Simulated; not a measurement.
## C on Au(111): change of the work function

Aim: the work function of Au(111) at several coverages of C (fcc site), and the dipole that each adsorbate carries.

Method: plane-wave DFT, PBE, built-in PAW.

**1. Set-up**

The cell holds 4 atoms: 4 Au. Its edges and angles: a = 2.885 Å, b = 2.885 Å, c = 25.067 Å, α = 90.0°, β = 90.0°, γ = 60.0°. Vacuum lies along c.

**2. The clean slab**

The bare slab comes first, as the zero from which every change is counted. The two lowest layers are held at bulk places and the upper ones relax. The dipole correction removes the false field that a one-sided slab makes across the periodic vacuum, so each face gets a flat vacuum level of its own.

The input, input.yaml:

```yaml
crystal:
  lattice:
    - [2.8849956672, 0.0, 0.0]
    - [1.4424978336, 2.4984795376, 0.0]
    - [0.0, 0.0, 25.0667672949]
  atoms:
    - { symbol: Au, position: [0.0, 0.0, 0.3590411118] }
    - { symbol: Au, position: [0.3333333333, 0.3333333333, 0.4530137039] }
    - { symbol: Au, position: [0.6666666667, 0.6666666667, 0.5469862961] }
    - { symbol: Au, position: [0.0, 0.0, 0.6409588882] }
kpoints:
  mp_grid: { grid: [12, 12, 1] }
hamiltonian:
  xc: pbe
scf:
  occupations: { method: fermi_dirac, width: 0.1 }
  convergence: { dr2_threshold: 1.0e-08 }
efield:
  axis: 3
  dipole_correction: true
  ramp_position: 0.97
  ramp_width: 0.06
relax:
  f_tol: 0.02
  max_steps: 60
  constraints: [{ sites: [0, 1] }]
output:
  write_potential: true
  write_density: true
  volumetric_format: npy
```

On the command line:

```console
> dft run input.yaml --threads 4 --pin off --max-ram 16384MiB --backend cpu --events-out ev --progress --plain --runs-dir out
```

Numbers of over 12 decimals in the logs are rounded to 6 here.

Output:

```text
Engine: dft, aarch64-unknown-linux-gnu
Pseudopotentials: kind: paw
Pseudopotential: Au, paw, valence charge 19, recommended cutoff 420 eV (normal), Au.paw
Functional definition: PBE
  parameter kappa = 0.804
  parameter beta = 0.066725
  exchange = pbe_x(kappa = kappa, mu = beta*pi^2/3)
  correlation = pbe_c(beta = beta)
Crystal: 4 atoms, lattice volume = 180.684 Å³
Basis set: ecut = 420 eV, 3551 PW (Γ), exchange–correlation on 40×40×360 points (8 copies of the dense FFT grid, shifted against one another)
Bands: 46, of which v1, the nominal top of the filled ones, is band 38 counted from 1 (37 counted from 0)
Symmetry: 6 space group operations
k-points: 19 of 144 (time reversal used)
Non-local potential: Au, projectors of the file, l = 0: 3, l = 1: 2, l = 2: 2, l = 3: 1
PAW form: soft (Blöchl's): semilocal exchange-correlation on the pseudo side does not see the compensation charge
PAW one-centre angular grid: Au, 590 points (default); XC on 64 Gauss nodes
Initial density: superposition of atomic densities (neutral atoms: chi_scale 0, normalization atom), corrected by the library's trained network
Initial wavefunctions: pseudopotential atomic-orbital guess
Functional: x = pbe(κ = 0.804, μ = 0.219515), c = pbe(β = 0.066725)
SCF iter   1: F=—  HF=-52596.643584 eV  |F-HF|=—  |Δ(HF+E_count)|=         —  Δρ=2.65e-3  dr2=1.90e-1  ethr=1.77e-3  p=0.000 e·Å  D=2.37e-14 V/Å  ΔV_dip=-0.00 eV  dr2_dipole=3.35e-8  V_vac-E_F(+/−)=4.66/4.66 eV  ⟨swp⟩=8.5  Hψ=3805  notcnv=0  defer=13
efield: sawtooth ramp at fractional position 0.9700 (set: `efield.ramp_position`, or a place that a band, a saddle search or an elastic batch's reference lends), width 0.0600; the density the first Hamiltonian is built on has a dipole p = 0.000 e·Å; the dipole correction subtracts the counter field D = 2.37e-14 V/Å, which shifts the + side's vacuum level by -0.00 eV against the − side's; the planar-averaged density in the ramp window peaks in size at 8.1e-6 e/Å³
preconditioner: auto → LDOS  [metal: Δε(μ)=0.172 eV  Ē_g=9.110 eV  σ=0.100 eV  W_gap=0.38  n_scr=18 (ndim 8)  ℏωp=18.3 eV  f_vac=0.579  D(μ)=1.84/eV (n_scr^D=10)  β→1.0]
SCF iter   2: F=—  HF=-52596.644385 eV  |F-HF|=—  |Δ(HF+E_count)|=   8.01e-4  Δρ=2.54e-3  dr2=2.99e-2  ethr=2.50e-4  p=-0.000 e·Å  D=-4.26e-5 V/Å  ΔV_dip=0.00 eV  dr2_dipole=1.06e-8  V_vac-E_F(+/−)=5.15/5.15 eV  ⟨swp⟩=2.2  Hψ=1469  notcnv=0  defer=30
SCF iter   3: F=—  HF=-52596.638968 eV  |F-HF|=—  |Δ(HF+E_count)|=   5.42e-3  Δρ=5.04e-4  dr2=1.80e-3  ethr=3.94e-5  p=-0.000 e·Å  D=-1.46e-5 V/Å  ΔV_dip=0.00 eV  dr2_dipole=1.40e-8  V_vac-E_F(+/−)=5.06/5.05 eV  ⟨swp⟩=2.0  Hψ=1309  notcnv=0  defer=30
SCF iter   4: F=—  HF=-52596.638909 eV  |F-HF|=—  |Δ(HF+E_count)|=   5.84e-5  Δρ=2.39e-4  dr2=4.64e-4  ethr=2.37e-6  p=-0.000 e·Å  D=-5.95e-6 V/Å  ΔV_dip=0.00 eV  dr2_dipole=7.80e-11  V_vac-E_F(+/−)=5.08/5.08 eV  ⟨swp⟩=2.3  Hψ=1444  notcnv=0  defer=30
SCF iter   5: F=—  HF=-52596.638839 eV  |F-HF|=—  |Δ(HF+E_count)|=   7.03e-5  Δρ=6.27e-5  dr2=1.28e-5  ethr=6.10e-7  p=-0.000 e·Å  D=-2.82e-6 V/Å  ΔV_dip=0.00 eV  dr2_dipole=2.92e-11  V_vac-E_F(+/−)=5.09/5.09 eV  ⟨swp⟩=2.1  Hψ=1264  notcnv=0  defer=30
SCF iter   6: F=—  HF=-52596.638844 eV  |F-HF|=—  |Δ(HF+E_count)|=   5.10e-6  Δρ=1.93e-5  dr2=5.64e-7  ethr=1.69e-8  p=-0.000 e·Å  D=-1.44e-6 V/Å  ΔV_dip=0.00 eV  dr2_dipole=5.84e-11  V_vac-E_F(+/−)=5.09/5.09 eV  ⟨swp⟩=3.1  Hψ=1625  notcnv=0  defer=30
SCF iter   7: F=—  HF=-52596.638889 eV  |F-HF|=—  |Δ(HF+E_count)|=   4.47e-5  Δρ=6.30e-6  dr2=5.34e-8  ethr=7.43e-10  p=-0.000 e·Å  D=-6.30e-7 V/Å  ΔV_dip=0.00 eV  dr2_dipole=1.48e-11  V_vac-E_F(+/−)=5.09/5.09 eV  ⟨swp⟩=2.1  Hψ=1289  notcnv=0  defer=30
SCF iter   8: F=-52596.638889 eV  HF=-52596.638889 eV  |F-HF|=8.84e-9  |Δ(HF+E_count)|=   2.57e-7  Δρ=1.33e-6  dr2=2.77e-9  ethr=1.32e-11  p=-0.000 e·Å  D=-8.92e-8 V/Å  ΔV_dip=0.00 eV  dr2_dipole=6.00e-13  V_vac-E_F(+/−)=5.09/5.09 eV  ⟨swp⟩=10.5  Hψ=6252  notcnv=0
SCF 1 converged in 8 iterations: F = -52596.638889 eV  dr2 = 2.77e-9
  greatest PAW one-centre occupation: 1.000 electrons in one spin orbital (limit 2), on the Au atom at site 0 (counted from 0), in its partial waves of l = 0
relax step   1: F+E_penalty+E_count = -52596.63888925 eV  Δ(F+E_penalty+E_count) = +0.000e0 eV  max|allowed force component| = 4.529e-1 eV/Å  Δτ_max = 0.0000 Å  (8 SCF iters, accepted)
Initial density: handed on by an earlier stage of this run
Initial wavefunctions: those handed on with the density
iter 1 solved again at ethr=6.60e-5 eV; its pass at ethr=3.10e-3 eV (dr2=5.02e-2 eV) is discarded
SCF iter   1: F=—  HF=-52596.690389 eV  |F-HF|=—  |Δ(HF+E_count)|=         —  Δρ=5.26e-3  dr2=5.37e-2  ethr=6.60e-5  p=0.000 e·Å  D=2.11e-6 V/Å  ΔV_dip=-0.00 eV  dr2_dipole=6.16e-4  V_vac-E_F(+/−)=5.11/5.11 eV  ⟨swp⟩=2.0  Hψ=3735  notcnv=0  defer=19
efield: sawtooth ramp at fractional position 0.9700 (set: `efield.ramp_position`, or a place that a band, a saddle search or an elastic batch's reference lends), width 0.0600; the density the first Hamiltonian is built on has a dipole p = 0.000 e·Å; the dipole correction subtracts the counter field D = 2.11e-6 V/Å, which shifts the + side's vacuum level by -0.00 eV against the − side's; the planar-averaged density in the ramp window peaks in size at 1.2e-5 e/Å³
preconditioner: auto → LDOS  [metal: Δε(μ)=0.042 eV  Ē_g=9.104 eV  σ=0.100 eV  W_gap=0.10  n_scr=18 (ndim 8)  ℏωp=18.3 eV  f_vac=0.572  D(μ)=2.06/eV (n_scr^D=10)  β→1.0]
SCF iter   2: F=—  HF=-52596.694778 eV  |F-HF|=—  |Δ(HF+E_count)|=   4.39e-3  Δρ=3.93e-3  dr2=9.20e-2  ethr=6.60e-5  p=0.004 e·Å  D=3.99e-3 V/Å  ΔV_dip=-0.10 eV  dr2_dipole=1.25e-2  V_vac-E_F(+/−)=4.99/5.09 eV  ⟨swp⟩=2.4  Hψ=1486  notcnv=0  defer=19
SCF iter   3: F=—  HF=-52596.676926 eV  |F-HF|=—  |Δ(HF+E_count)|=   1.79e-2  Δρ=6.43e-4  dr2=3.08e-3  ethr=6.60e-5  p=-0.002 e·Å  D=-1.74e-3 V/Å  ΔV_dip=0.04 eV  dr2_dipole=9.43e-4  V_vac-E_F(+/−)=5.14/5.10 eV  ⟨swp⟩=2.1  Hψ=1442  notcnv=0  defer=19
SCF iter   4: F=—  HF=-52596.676902 eV  |F-HF|=—  |Δ(HF+E_count)|=   2.43e-5  Δρ=3.74e-4  dr2=7.20e-4  ethr=4.05e-6  p=-0.002 e·Å  D=-2.42e-3 V/Å  ΔV_dip=0.06 eV  dr2_dipole=5.96e-5  V_vac-E_F(+/−)=5.15/5.09 eV  ⟨swp⟩=2.1  Hψ=1311  notcnv=0  defer=22
SCF iter   5: F=—  HF=-52596.676753 eV  |F-HF|=—  |Δ(HF+E_count)|=   1.49e-4  Δρ=7.00e-5  dr2=3.56e-5  ethr=9.47e-7  p=-0.003 e·Å  D=-3.00e-3 V/Å  ΔV_dip=0.08 eV  dr2_dipole=5.36e-6  V_vac-E_F(+/−)=5.17/5.09 eV  ⟨swp⟩=2.1  Hψ=1300  notcnv=0  defer=22
[...]
efield: sawtooth ramp at fractional position 0.9700 (set: `efield.ramp_position`, or a place that a band, a saddle search or an elastic batch's reference lends), width 0.0600; the density the first Hamiltonian is built on has a dipole p = -0.003 e·Å; the dipole correction subtracts the counter field D = -2.99e-3 V/Å, which shifts the + side's vacuum level by +0.08 eV against the − side's; the planar-averaged density in the ramp window peaks in size at 1.1e-5 e/Å³
preconditioner: auto → LDOS  [metal: Δε(μ)=0.030 eV  Ē_g=9.090 eV  σ=0.100 eV  W_gap=0.07  n_scr=18 (ndim 8)  ℏωp=18.3 eV  f_vac=0.571  D(μ)=2.08/eV (n_scr^D=10)  β→1.0]
SCF iter   2: F=—  HF=-52596.680183 eV  |F-HF|=—  |Δ(HF+E_count)|=   3.19e-5  Δρ=1.03e-3  dr2=4.91e-3  ethr=7.51e-6  p=-0.001 e·Å  D=-1.07e-3 V/Å  ΔV_dip=0.03 eV  dr2_dipole=1.07e-3  V_vac-E_F(+/−)=5.12/5.09 eV  ⟨swp⟩=2.3  Hψ=1669  notcnv=0  defer=32
SCF iter   3: F=—  HF=-52596.679185 eV  |F-HF|=—  |Δ(HF+E_count)|=   9.98e-4  Δρ=1.75e-4  dr2=8.20e-5  ethr=6.46e-6  p=-0.003 e·Å  D=-2.60e-3 V/Å  ΔV_dip=0.07 eV  dr2_dipole=9.63e-6  V_vac-E_F(+/−)=5.16/5.09 eV  ⟨swp⟩=2.0  Hψ=1319  notcnv=0  defer=32
SCF iter   4: F=—  HF=-52596.679167 eV  |F-HF|=—  |Δ(HF+E_count)|=   1.78e-5  Δρ=6.40e-5  dr2=1.93e-5  ethr=1.08e-7  p=-0.003 e·Å  D=-2.59e-3 V/Å  ΔV_dip=0.06 eV  dr2_dipole=7.14e-6  V_vac-E_F(+/−)=5.15/5.09 eV  ⟨swp⟩=3.1  Hψ=1610  notcnv=0  defer=32
SCF iter   5: F=—  HF=-52596.679194 eV  |F-HF|=—  |Δ(HF+E_count)|=   2.68e-5  Δρ=3.22e-5  dr2=5.78e-6  ethr=2.54e-8  p=-0.003 e·Å  D=-2.71e-3 V/Å  ΔV_dip=0.07 eV  dr2_dipole=1.92e-6  V_vac-E_F(+/−)=5.16/5.09 eV  ⟨swp⟩=2.3  Hψ=1097  notcnv=0  defer=32
SCF iter   6: F=—  HF=-52596.679242 eV  |F-HF|=—  |Δ(HF+E_count)|=   4.82e-5  Δρ=7.79e-6  dr2=3.31e-7  ethr=7.61e-9  p=-0.003 e·Å  D=-2.76e-3 V/Å  ΔV_dip=0.07 eV  dr2_dipole=1.31e-7  V_vac-E_F(+/−)=5.16/5.09 eV  ⟨swp⟩=2.6  Hψ=1366  notcnv=0  defer=32
SCF iter   7: F=-52596.679242 eV  HF=-52596.679242 eV  |F-HF|=2.74e-8  |Δ(HF+E_count)|=   1.23e-9  Δρ=2.02e-6  dr2=8.87e-9  ethr=1.32e-11  p=-0.003 e·Å  D=-2.78e-3 V/Å  ΔV_dip=0.07 eV  dr2_dipole=7.36e-10  V_vac-E_F(+/−)=5.16/5.09 eV  ⟨swp⟩=8.9  Hψ=6680  notcnv=0
SCF 3 converged in 7 iterations: F = -52596.679242 eV  dr2 = 8.87e-9
relax step   3: F+E_penalty+E_count = -52596.67924179 eV  Δ(F+E_penalty+E_count) = -2.442e-3 eV  max|allowed force component| = 3.338e-2 eV/Å  Δτ_max = 0.0445 Å  (7 SCF iters, accepted)
SCF iter   1: F=—  HF=-52596.679325 eV  |F-HF|=—  |Δ(HF+E_count)|=         —  Δρ=2.15e-4  dr2=1.30e-4  ethr=1.62e-6  p=-0.003 e·Å  D=-2.78e-3 V/Å  ΔV_dip=0.07 eV  dr2_dipole=2.24e-5  V_vac-E_F(+/−)=5.16/5.09 eV  ⟨swp⟩=3.0  Hψ=1833  notcnv=0  defer=33
efield: sawtooth ramp at fractional position 0.9700 (set: `efield.ramp_position`, or a place that a band, a saddle search or an elastic batch's reference lends), width 0.0600; the density the first Hamiltonian is built on has a dipole p = -0.003 e·Å; the dipole correction subtracts the counter field D = -2.78e-3 V/Å, which shifts the + side's vacuum level by +0.07 eV against the − side's; the planar-averaged density in the ramp window peaks in size at 1.2e-5 e/Å³
preconditioner: auto → LDOS  [metal: Δε(μ)=0.025 eV  Ē_g=9.092 eV  σ=0.100 eV  W_gap=0.06  n_scr=18 (ndim 8)  ℏωp=18.3 eV  f_vac=0.571  D(μ)=2.08/eV (n_scr^D=10)  β→1.0]
SCF iter   2: F=—  HF=-52596.679299 eV  |F-HF|=—  |Δ(HF+E_count)|=   2.61e-5  Δρ=1.39e-4  dr2=8.08e-5  ethr=1.71e-7  p=-0.003 e·Å  D=-3.01e-3 V/Å  ΔV_dip=0.08 eV  dr2_dipole=1.09e-5  V_vac-E_F(+/−)=5.17/5.09 eV  ⟨swp⟩=2.6  Hψ=1757  notcnv=0  defer=33
SCF iter   3: F=—  HF=-52596.679293 eV  |F-HF|=—  |Δ(HF+E_count)|=   5.89e-6  Δρ=2.59e-5  dr2=1.41e-6  ethr=1.06e-7  p=-0.003 e·Å  D=-2.83e-3 V/Å  ΔV_dip=0.07 eV  dr2_dipole=1.27e-7  V_vac-E_F(+/−)=5.16/5.09 eV  ⟨swp⟩=2.0  Hψ=1266  notcnv=0  defer=33
SCF iter   4: F=—  HF=-52596.679345 eV  |F-HF|=—  |Δ(HF+E_count)|=   5.24e-5  Δρ=7.47e-6  dr2=1.30e-7  ethr=1.86e-9  p=-0.003 e·Å  D=-2.85e-3 V/Å  ΔV_dip=0.07 eV  dr2_dipole=3.26e-9  V_vac-E_F(+/−)=5.16/5.09 eV  ⟨swp⟩=2.8  Hψ=1607  notcnv=0  defer=33
SCF iter   5: F=-52596.679345 eV  HF=-52596.679345 eV  |F-HF|=1.63e-8  |Δ(HF+E_count)|=   1.80e-9  Δρ=1.58e-6  dr2=5.83e-9  ethr=1.32e-11  p=-0.003 e·Å  D=-2.84e-3 V/Å  ΔV_dip=0.07 eV  dr2_dipole=1.44e-10  V_vac-E_F(+/−)=5.16/5.09 eV  ⟨swp⟩=8.5  Hψ=6508  notcnv=0
SCF 4 converged in 5 iterations: F = -52596.679345 eV  dr2 = 5.83e-9
relax step   4: F+E_penalty+E_count = -52596.67934504 eV  Δ(F+E_penalty+E_count) = -1.032e-4 eV  max|allowed force component| = 3.321e-4 eV/Å  Δτ_max = 0.0072 Å  (5 SCF iters, accepted)
NSCF: frozen V_eff on 19 k-points
the band table was solved once a step of the walk had ended and its energy, with any forces and stress, was formed, with the checks that follow a solve (4848 applications of the Hamiltonian). They found nothing against the state; the energy, forces and stress were not computed again (output.eigenvalues in the input reference)
WARN: The input density's exchange-correlation potential varies sharply where the density is thin. Do not read a vacuum level from v_tot or v_xc, or from such a field of the output density. On a cell that repeats whose density bears no net charge and no dipole along the vacuum's axis use v_es (v_loc + v_h of the components); under efield.dipole_correction with no amplitude use v_es + v_field, which holds any external [...]
SCF converged after 5 iterations
Free energy (F): -52596.679345 eV
Harris-Foulkes:  -52596.679345 eV  (|F-HF|=1.63e-8)
Internal energy: -52596.616976 eV  (E = F + TS)
E sigma→0 (E₀):  -52596.648161 eV
Entropy (-TS):   -0.062369 eV (-15.592 meV/atom)
Fermi energy:    4.576791 eV
Dipole field:    D = -0.002861 V/Å  (p = -0.002856 e·Å, saw-weighted, corrected)
Work function:   Φ+ = 5.1611 eV   Φ− = 5.0894 eV
Levels:          The Fermi level and band energies are counted from a zero that moves with the ramp; work functions are not
--- Per-component energies (eV) ---
  E_band       = -2028.269013
  E_kinetic    = 2417.174752
  E_local      = -123812.545826  (includes V_loc(G=0)·N_el)
  E_nonlocal   = 297.482365
  E_hartree    = 60807.441548
  E_xc         = -909.996381
  E_vxc        = -1098.008811  (∫ρ·V_xc dr)
  E_paw        = -38827.364877  (= ΣΔE_a)
  E_vpaw       = -1447.265217  (= ΣTr[D̂ρ^β])
  E_aug_tail   = 0.005791  (compensation charges beyond the density's cutoff)
  E_efield     = 0.000004  (sawtooth field / dipole correction)
  E_vefield    = 0.016680  (∫n·V_field dr)
  E_ewald      = 47431.185648
  E_smearing   = -0.062369  (= −TS)
  E_closure    = 0.000000  (closes the sum)
  Σ components = -52596.679345   (vs F -52596.679345, Δ=0.00e0)
--- Forces (eV/Å), atoms counted from 1 ---
  atom   1  Au    -0.00000000     0.00000000    -0.46100368
  atom   2  Au     0.00000000    -0.00000000     0.46099689
  atom   3  Au     0.00000000    -0.00000000    -0.00028474
  atom   4  Au     0.00000000    -0.00000000     0.00033215
  max |Σ_I F_I| component: 4.06e-5 eV/Å
--- Band table (eV; the first three rows and the last of 19) ---
  k-point 0: bands = [... 34 lower, 1.7691, 2.2535, 2.2535, 2.5120, 2.5120, 3.2454, 4.5875, 8.8871, ... 4 higher]
  k-point 1: bands = [... 34 lower, 1.7913, 1.9875, 2.2470, 2.3346, 2.5176, 3.6533, 5.1813, 8.9999, ... 4 higher]
  k-point 2: bands = [... 34 lower, 1.7371, 1.7451, 2.2250, 2.5297, 2.6213, 4.3338, 6.3960, 9.3547, ... 4 higher]
  k-point 18: bands = [... 34 lower, 2.3516, 2.3787, 7.4935, 7.5162, 7.5524, 8.1112, 9.4211, 9.4522, ... 4 higher]
--- Relaxed structure (4 steps of the walk, 4 accepted, 0 SCFs on fresh bases) ---
  F+E_penalty+E_count = -52596.67934504 eV   max|allowed force component| = 3.321e-4 eV/Å
  atoms:
    - { symbol: Au, position: [0.0, 0.0, 0.359041] }
    - { symbol: Au, position: [0.333333, 0.333333, 0.453014] }
    - { symbol: Au, position: [0.666667, 0.666667, 0.550234] }
    - { symbol: Au, position: [1.4451660324752276e-17, 0, 0.649948] }
```

The job ended after 14 s (4 threads of Arm Neoverse V1, shared host; peak memory 0.51 GiB).

The steps of the relaxation:

```csv
step,energy less that of the first step (eV),largest force component (eV/Å)
1,0.0000,0.4529
2,-0.0379,0.1601
3,-0.0404,0.0334
4,-0.0405,0.0003
```

The run keeps the 6 symmetry operations that it works with, so distortions that break them were not tested.

The atoms that moved most (Å):

```csv
atom,dx,dy,dz,length
Au4,0.000,0.000,0.225,0.225
Au3,0.000,0.000,0.081,0.081
```

Numbers from this step:

| Item | Value |
| --- | --- |
| energy at zero smearing | -52596.6482 eV |
| work function, upper face | 5.161 eV |
| work function, lower face | 5.089 eV |
| dipole along the normal | -0.002856 e·Å |
| step between the vacuum levels | 0.07171 eV |

Running mean over 2.356 Å of the planar mean; the ramp of the sawtooth is left out. Table of electron's electrostatic potential energy less the Fermi level by z:

z (Å), electron's electrostatic potential energy less the Fermi level (eV) and a bar from the least value:
```
      3.5       5.09 ##############################
      4.0       5.09 ##############################
      4.5       5.09 ##############################
      5.0       5.09 ##############################
      5.5       5.07 ##############################
      6.0       5.03 ##############################
      6.5       4.84 #############################
      7.0       4.02 ############################
      7.5       1.06 #####################
      8.0      -3.47 ###########
      8.5      -7.10 ####
      9.0      -8.30 #
      9.5      -8.57 
     10.0      -8.66 
     10.5      -8.70 
     11.0      -8.73 
     11.5      -8.66 
     12.0      -8.28 #
     12.5      -8.00 ##
     13.0      -8.13 #
     13.5      -8.52 
     14.0      -8.47 #
     14.5      -7.78 ##
     15.0      -7.31 ###
     15.5      -7.54 ###
     16.0      -8.13 #
     16.5      -7.87 ##
     17.0      -5.77 ######
     17.5      -1.46 ################
     18.0       2.69 #########################
     18.5       4.60 #############################
     19.0       5.02 ##############################
     19.5       5.13 ##############################
     20.0       5.15 ##############################
     20.5       5.16 ##############################
     21.0       5.16 ##############################
     21.5       5.16 ##############################
     22.0       5.16 ##############################
```

The relaxation took 4 steps and lowered the energy by 0.040 eV; the largest force on the free atoms ends at 3.3e-4 eV/Å.

The work function of the upper face is 5.16 eV.

[end of part 1 of 4]

[Logs are printed without paths, hosts, clocks, repeated set-up lines and the standing remarks that a program may print on its own settings, such as how far it seeks lower states.]

[Hosts, paths, dates, database ids (printed as entryN), source tags and the programs' standing remarks are cut or masked in the printed files.]

[Maps of the electrostatic potential energy from the program leave out the sawtooth potential of an applied field or a dipole correction, so their vacuum need not be flat; planar profiles and work functions include it.]
